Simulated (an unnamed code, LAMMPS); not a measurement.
# Molecular dynamics of Li+ PF6- in diethyl carbonate and 1,3-dioxolane at 300 K (100 atoms), part 2 of 4

Wanted: a short trajectory of Li+ PF6- in diethyl carbonate and 1,3-dioxolane at 300 K (100 atoms) with its pair distributions.

unnamed code; Kohn-Sham DFT, PBE+D4, PAW (set soft_2), plane waves.

The cell: 21 C, 13 O, 42 H, 3 P, 18 F and 3 Li. The network of contacts between molecules at the start is that of the classical potential that made the cell. The density was typed from a rule of thumb and may lie off the real one at this temperature. Sampling is at Γ alone, for a cell whose shortest periodic width is 11 Å.

So far. Step 3 (Single point at the start): The r.m.s. force component of 0.90 eV/Å sets the starting point.

## 4. Dynamics at 300 K

A Langevin thermostat couples each atom to a heat bath, at the price of damped dynamics. The time step is 0.5 fs, short enough for the stretching of bonds to hydrogen.

The input, input.yaml:

```yaml
crystal:
  lattice:
    - [10.57902, 0.0, 0.0]
    - [0.0, 10.57902, 0.0]
    - [0.0, 0.0, 10.57902]
  atoms:
    [... the 100 atom lines of step 3 ...]
kpoints:
  mp_grid: { grid: [1, 1, 1] }
hamiltonian:
  xc: pbe
  dispersion: d4
scf:
  occupations: { method: gaussian, width: 0.025 }
output:
  forces: true
md:
  timestep: 0.5
  n_steps: 400
  ensemble: nvt_langevin
  temperature: 300
  initial_velocities: maxwell_boltzmann
  seed: 4052
```

On the command line:

```console
$ dft run input.yaml --threads 4 --pin off --max-ram 8192MiB --backend cpu --events-out ev --progress --plain --runs-dir out
```

Numbers of over 12 decimals in the logs are rounded to 6 here.

Output:

```text
Warning: md: disabling space-group detection — thermal motion breaks the input geometry's symmetry, so no spatial operation reduces the k-mesh or symmetrises the density; time reversal is kept, so that k and −k are solved as one point where they differ and the mesh holds both, and exact exchange and, on two spinor components, a DFT+U term hold to it where the run has them: [...]
[...]
Crystal: 100 atoms, lattice volume = 1183.958 Å³
Basis set: ecut = 420 eV, 23031 PW (Γ), exchange–correlation on 144×144×144 points (8 copies of the dense FFT grid, shifted against one another)
Bands: 277, of which v1, the nominal top of the filled ones, is band 177 counted from 1 (176 counted from 0)
Symmetry: 1 space group operations
k-points: 1
[...]
SCF iter   1: F=—  HF=-30760.323660 eV  |F-HF|=—  |Δ(HF+E_count)|=         —  Δρ=5.25e-3  dr2=4.46e-1  ethr=1.77e-3  ⟨swp⟩=6.0  Hψ=1288  notcnv=0  defer=73
[...]
SCF iter  10: F=-30760.167944 eV  HF=-30760.167944 eV  |F-HF|=2.84e-8  |Δ(HF+E_count)|=   4.39e-8  Δρ=2.58e-6  dr2=7.10e-8  ethr=2.82e-11  ⟨swp⟩=4.0  Hψ=930  notcnv=0
SCF 1 converged in 10 iterations: F = -30760.167944 eV  dr2 = 7.10e-8
[...]
md step     0: t =     0.00 fs  T =   297.0 K  F+E_penalty+E_count = -30760.16794406 eV  E_kin = 3.839022 eV  (10 SCF iters)
[... from here on, the SCF cycles and remarks between the steps are left out ...]
md step     1: t =     0.50 fs  T =   293.7 K  F+E_penalty+E_count = -30760.10500940 eV  E_kin = 3.795824 eV  (8 SCF iters, 5 dispersion substeps)
md step     2: t =     1.00 fs  T =   292.8 K  F+E_penalty+E_count = -30760.10321699 eV  E_kin = 3.784708 eV  (8 SCF iters, 5 dispersion substeps)
md step     3: t =     1.50 fs  T =   291.9 K  F+E_penalty+E_count = -30760.16211294 eV  E_kin = 3.772967 eV  (8 SCF iters, 5 dispersion substeps)
md step     4: t =     2.00 fs  T =   301.0 K  F+E_penalty+E_count = -30760.25928428 eV  E_kin = 3.890574 eV  (8 SCF iters, 5 dispersion substeps)
md step     5: t =     2.50 fs  T =   303.3 K  F+E_penalty+E_count = -30760.34912004 eV  E_kin = 3.920499 eV  (5 SCF iters, 5 dispersion substeps)
md step     6: t =     3.00 fs  T =   307.8 K  F+E_penalty+E_count = -30760.39885127 eV  E_kin = 3.978870 eV  (5 SCF iters, 5 dispersion substeps)
md step     7: t =     3.50 fs  T =   302.1 K  F+E_penalty+E_count = -30760.40426419 eV  E_kin = 3.904304 eV  (5 SCF iters, 5 dispersion substeps)
md step     8: t =     4.00 fs  T =   293.0 K  F+E_penalty+E_count = -30760.37884931 eV  E_kin = 3.787137 eV  (5 SCF iters, 5 dispersion substeps)
md step     9: t =     4.50 fs  T =   293.3 K  F+E_penalty+E_count = -30760.33440584 eV  E_kin = 3.791384 eV  (5 SCF iters, 5 dispersion substeps)
md step    10: t =     5.00 fs  T =   289.6 K  F+E_penalty+E_count = -30760.29877275 eV  E_kin = 3.743300 eV  (8 SCF iters, 5 dispersion substeps)
md step    11: t =     5.50 fs  T =   288.2 K  F+E_penalty+E_count = -30760.30079297 eV  E_kin = 3.725798 eV  (5 SCF iters, 5 dispersion substeps)
md step    12: t =     6.00 fs  T =   294.5 K  F+E_penalty+E_count = -30760.34772851 eV  E_kin = 3.806085 eV  (5 SCF iters, 5 dispersion substeps)
md step    13: t =     6.50 fs  T =   303.0 K  F+E_penalty+E_count = -30760.43725729 eV  E_kin = 3.916936 eV  (5 SCF iters, 5 dispersion substeps)
md step    14: t =     7.00 fs  T =   307.6 K  F+E_penalty+E_count = -30760.54740636 eV  E_kin = 3.976154 eV  (5 SCF iters, 5 dispersion substeps)
md step    15: t =     7.50 fs  T =   318.4 K  F+E_penalty+E_count = -30760.66308851 eV  E_kin = 4.115533 eV  (5 SCF iters, 5 dispersion substeps)
md step    16: t =     8.00 fs  T =   334.4 K  F+E_penalty+E_count = -30760.77348623 eV  E_kin = 4.323048 eV  (5 SCF iters, 5 dispersion substeps)
md step    17: t =     8.50 fs  T =   342.0 K  F+E_penalty+E_count = -30760.87099080 eV  E_kin = 4.420055 eV  (5 SCF iters, 5 dispersion substeps)
md step    18: t =     9.00 fs  T =   350.2 K  F+E_penalty+E_count = -30760.95605047 eV  E_kin = 4.526905 eV  (5 SCF iters, 5 dispersion substeps)
md step    19: t =     9.50 fs  T =   356.8 K  F+E_penalty+E_count = -30761.02208071 eV  E_kin = 4.611654 eV  (5 SCF iters, 5 dispersion substeps)
md step    20: t =    10.00 fs  T =   354.4 K  F+E_penalty+E_count = -30761.06581730 eV  E_kin = 4.581397 eV  (8 SCF iters, 5 dispersion substeps)
md step    21: t =    10.50 fs  T =   361.4 K  F+E_penalty+E_count = -30761.08551865 eV  E_kin = 4.670887 eV  (5 SCF iters, 5 dispersion substeps)
md step    22: t =    11.00 fs  T =   362.1 K  F+E_penalty+E_count = -30761.06879703 eV  E_kin = 4.680071 eV  (5 SCF iters, 5 dispersion substeps)
md step    23: t =    11.50 fs  T =   352.3 K  F+E_penalty+E_count = -30761.02076326 eV  E_kin = 4.553874 eV  (5 SCF iters, 5 dispersion substeps)
md step    24: t =    12.00 fs  T =   348.5 K  F+E_penalty+E_count = -30760.96656634 eV  E_kin = 4.504569 eV  (5 SCF iters, 5 dispersion substeps)
[...]
md step   393: t =   196.50 fs  T =   340.9 K  F+E_penalty+E_count = -30760.81226389 eV  E_kin = 4.406023 eV  (5 SCF iters, 5 dispersion substeps)
md step   394: t =   197.00 fs  T =   331.4 K  F+E_penalty+E_count = -30760.80223548 eV  E_kin = 4.283657 eV  (5 SCF iters, 5 dispersion substeps)
md step   395: t =   197.50 fs  T =   336.4 K  F+E_penalty+E_count = -30760.81924925 eV  E_kin = 4.347693 eV  (5 SCF iters, 5 dispersion substeps)
md step   396: t =   198.00 fs  T =   337.7 K  F+E_penalty+E_count = -30760.87362220 eV  E_kin = 4.364803 eV  (5 SCF iters, 5 dispersion substeps)
md step   397: t =   198.50 fs  T =   341.3 K  F+E_penalty+E_count = -30760.95878369 eV  E_kin = 4.411479 eV  (5 SCF iters, 5 dispersion substeps)
md step   398: t =   199.00 fs  T =   348.6 K  F+E_penalty+E_count = -30761.06233986 eV  E_kin = 4.506252 eV  (5 SCF iters, 5 dispersion substeps)
md step   399: t =   199.50 fs  T =   355.3 K  F+E_penalty+E_count = -30761.16821274 eV  E_kin = 4.593060 eV  (5 SCF iters, 5 dispersion substeps)
md step   400: t =   200.00 fs  T =   360.3 K  F+E_penalty+E_count = -30761.25406031 eV  E_kin = 4.657027 eV  (8 SCF iters, 5 dispersion substeps)
SCF converged after 8 iterations
Free energy (F): -30761.254060 eV
[...]
Internal energy: -30761.254060 eV  (E = F + TS)
E sigma→0 (E₀):  -30761.254060 eV
Fermi energy:    1.362438 eV
[...]
--- Forces (eV/Å), atoms counted from 1 ---
  atom   1  C      1.25861991     2.03470302    -1.99151144
  atom   2  C      0.68670558     0.24192198     0.20729525
  atom   3  O     -0.69579991     0.16561832    -0.31523108
  atom   4  C      1.23294431    -1.55939959     0.09988052
  atom   5  O     -0.22292705     0.29401187     0.05930101
  atom   6  O      0.08239971     0.40066503    -0.16602934
  atom   7  C      0.01124147    -1.00139522    -0.21595061
  atom   8  C     -0.67203624    -1.79022312    -0.78822956
  atom   9  H      0.13629242     0.11772515     0.65056952
  atom  10  H      0.06898012    -0.66825680     0.01589345
  atom  11  H     -0.87136669    -0.14053299     0.23586627
  atom  12  H     -0.67057556     0.19631131     1.55804582
  atom  13  H     -0.40560866    -1.39479956    -0.28450486
  atom  14  H     -0.07695229     0.63235893    -0.72578490
[...]
atom  99  Li     0.13375902     0.07022906    -0.01449688
  atom 100  Li    -0.20877155    -0.06900892     0.52136063
  max |Σ_I F_I| component: 1.66e-4 eV/Å
--- MD trajectory: 400 steps, t = 0.0 → 200.0 fs ---
  final state: T = 360.3 K   F+E_penalty+E_count = -30761.25406031 eV   E_kin = 4.657027 eV
```

The job ended after 33 min (4 threads of Arm Neoverse V2, shared host; peak memory 1.4 GiB).

The program notes that the dispersion model switches parameters near this geometry and it switched symmetry off.

Rows from the run:

| time (fs) | T (K) | potential (meV/atom) |
| --- | --- | --- |
| 0.0 | 297 | 0.0 |
| 13.5 | 340 | -7.8 |
| 26.5 | 322 | -6.9 |
| 40.0 | 313 | -6.1 |
| 53.5 | 305 | -6.5 |
| 66.5 | 308 | -9.6 |
| 80.0 | 324 | -11.2 |
| 93.5 | 305 | -8.3 |
| 106.5 | 300 | -7.6 |
| 120.0 | 304 | -4.2 |
| 133.5 | 337 | -8.6 |
| 146.5 | 320 | -9.3 |
| 160.0 | 311 | -5.2 |
| 173.5 | 320 | -5.1 |
| 186.5 | 334 | -4.7 |
| 200.0 | 360 | -10.9 |

Mean square displacement from the first frame to the last: C 0.29 Å², O 0.18 Å², H 0.68 Å², P 0.064 Å², F 0.24 Å², Li 0.13 Å².

The mean square displacement by time lag:

| time lag (fs) | C (Å²) | F (Å²) | H (Å²) | Li (Å²) | O (Å²) | P (Å²) |
| --- | --- | --- | --- | --- | --- | --- |
| 0.5 | 1.8e-5 | 1.1e-5 | 1.8e-4 | 2.8e-5 | 1.3e-5 | 6.6e-6 |
| 4.5 | 0.00135 | 9.0e-4 | 0.0120 | 0.00223 | 0.00101 | 5.1e-4 |
| 8.5 | 0.00417 | 0.00304 | 0.0292 | 0.00774 | 0.00330 | 0.00168 |
| 17.0 | 0.0116 | 0.0106 | 0.0590 | 0.0288 | 0.0104 | 0.00519 |
| 21.0 | 0.0148 | 0.0149 | 0.0634 | 0.0419 | 0.0140 | 0.00680 |
| 25.0 | 0.0181 | 0.0193 | 0.0742 | 0.0565 | 0.0178 | 0.00830 |
| 29.5 | 0.0224 | 0.0242 | 0.0942 | 0.0739 | 0.0223 | 0.00990 |
| 33.5 | 0.0268 | 0.0284 | 0.115 | 0.0898 | 0.0266 | 0.0113 |
| 41.5 | 0.0371 | 0.0362 | 0.154 | 0.122 | 0.0358 | 0.0146 |
| 46.0 | 0.0432 | 0.0403 | 0.171 | 0.139 | 0.0413 | 0.0168 |
| 50.0 | 0.0487 | 0.0439 | 0.191 | 0.153 | 0.0463 | 0.0190 |
| 54.0 | 0.0541 | 0.0475 | 0.210 | 0.167 | 0.0512 | 0.0214 |
| 58.5 | 0.0601 | 0.0518 | 0.234 | 0.181 | 0.0565 | 0.0242 |
| 66.5 | 0.0703 | 0.0600 | 0.265 | 0.203 | 0.0652 | 0.0293 |
| 70.5 | 0.0755 | 0.0644 | 0.279 | 0.211 | 0.0693 | 0.0321 |
| 75.0 | 0.0816 | 0.0695 | 0.293 | 0.220 | 0.0737 | 0.0353 |
| 79.0 | 0.0873 | 0.0742 | 0.307 | 0.227 | 0.0775 | 0.0383 |
| 83.0 | 0.0932 | 0.0791 | 0.323 | 0.233 | 0.0812 | 0.0414 |
| 91.5 | 0.106 | 0.0901 | 0.349 | 0.242 | 0.0885 | 0.0482 |
| 95.5 | 0.112 | 0.0954 | 0.361 | 0.246 | 0.0916 | 0.0513 |
| 100.0 | 0.119 | 0.101 | 0.373 | 0.248 | 0.0949 | 0.0545 |

The drift taken off is the plain mean over atoms, not the centre of mass, so with hydrogen in the cell the heavy atoms' values at short lags are too large.

Over the second half of 200 fs the temperature averages 318 K with swings of 17 K r.m.s. From first frame to last H has the largest mean square displacement, 0.68 Å² at the end; the farthest move is 1.85 Å. The run spans 0.20 ps, too short for its means to be equilibrium values.

## 5. Structure statistics late in the run

The g(r) is a mean over the second half.

Density 1.34 g/cm³, 11.84 Å³ an atom.

Mean of 14 frames. g(r), total and by pair (bins of 0.2 Å):

| r (Å) | total | H-H | H-C | H-F | H-O | H-Li | H-P |
| --- | --- | --- | --- | --- | --- | --- | --- |
| 1.00 | 1.73 | 0.00 | 9.80 | 0.00 | 0.00 | 0.00 | 0.00 |
| 1.20 | 1.76 | 0.00 | 8.70 | 0.00 | 0.00 | 0.00 | 0.00 |
| 1.40 | 0.92 | 0.00 | 0.00 | 0.00 | 0.00 | 0.00 | 0.00 |
| 1.60 | 1.00 | 0.49 | 0.00 | 0.00 | 0.00 | 0.00 | 0.00 |
| 1.80 | 0.89 | 4.41 | 0.00 | 0.00 | 0.00 | 0.00 | 0.00 |
| 2.00 | 0.72 | 0.34 | 0.68 | 0.00 | 3.71 | 0.00 | 0.00 |
| 2.20 | 1.51 | 0.45 | 3.54 | 0.18 | 2.25 | 0.00 | 0.00 |
| 2.40 | 1.24 | 1.46 | 0.39 | 0.71 | 0.76 | 0.18 | 0.00 |
| 2.60 | 0.67 | 1.65 | 0.47 | 0.50 | 1.31 | 0.27 | 0.00 |
| 2.80 | 0.60 | 0.88 | 0.54 | 0.61 | 1.10 | 0.54 | 0.00 |
| 3.00 | 0.77 | 1.08 | 1.00 | 0.67 | 0.93 | 1.39 | 0.00 |
| 3.20 | 0.92 | 0.97 | 1.10 | 0.76 | 0.96 | 1.87 | 0.44 |
| 3.40 | 0.87 | 0.77 | 0.82 | 0.97 | 1.31 | 1.58 | 0.42 |
| 3.60 | 0.90 | 0.76 | 0.98 | 0.96 | 1.02 | 1.23 | 0.72 |
| 3.80 | 0.90 | 0.85 | 0.99 | 0.96 | 0.98 | 0.85 | 1.50 |
| 4.00 | 0.96 | 0.90 | 0.89 | 1.01 | 0.87 | 0.57 | 1.62 |
| 4.20 | 1.04 | 0.89 | 0.82 | 1.05 | 1.25 | 0.88 | 1.44 |
| 4.40 | 1.04 | 0.93 | 0.87 | 1.08 | 1.15 | 0.64 | 1.77 |
| 4.60 | 0.98 | 0.87 | 0.93 | 1.25 | 1.12 | 0.91 | 1.34 |
| 4.80 | 1.04 | 0.93 | 1.12 | 1.27 | 1.15 | 1.15 | 1.07 |
| 5.00 | 1.06 | 0.89 | 0.91 | 1.33 | 1.00 | 1.67 | 1.54 |
| 5.20 | 1.04 | 0.90 | 1.01 | 1.23 | 1.01 | 1.38 | 1.33 |

(Continued in part 3 of 4.)

[Logs are printed without paths, hosts, clocks, repeated set-up lines and the standing remarks that a program may print on its own settings, such as how far it seeks lower states.]

[Hosts, paths, dates, database ids (printed as entryN), source tags and the programs' standing remarks are cut or masked in the printed files.]
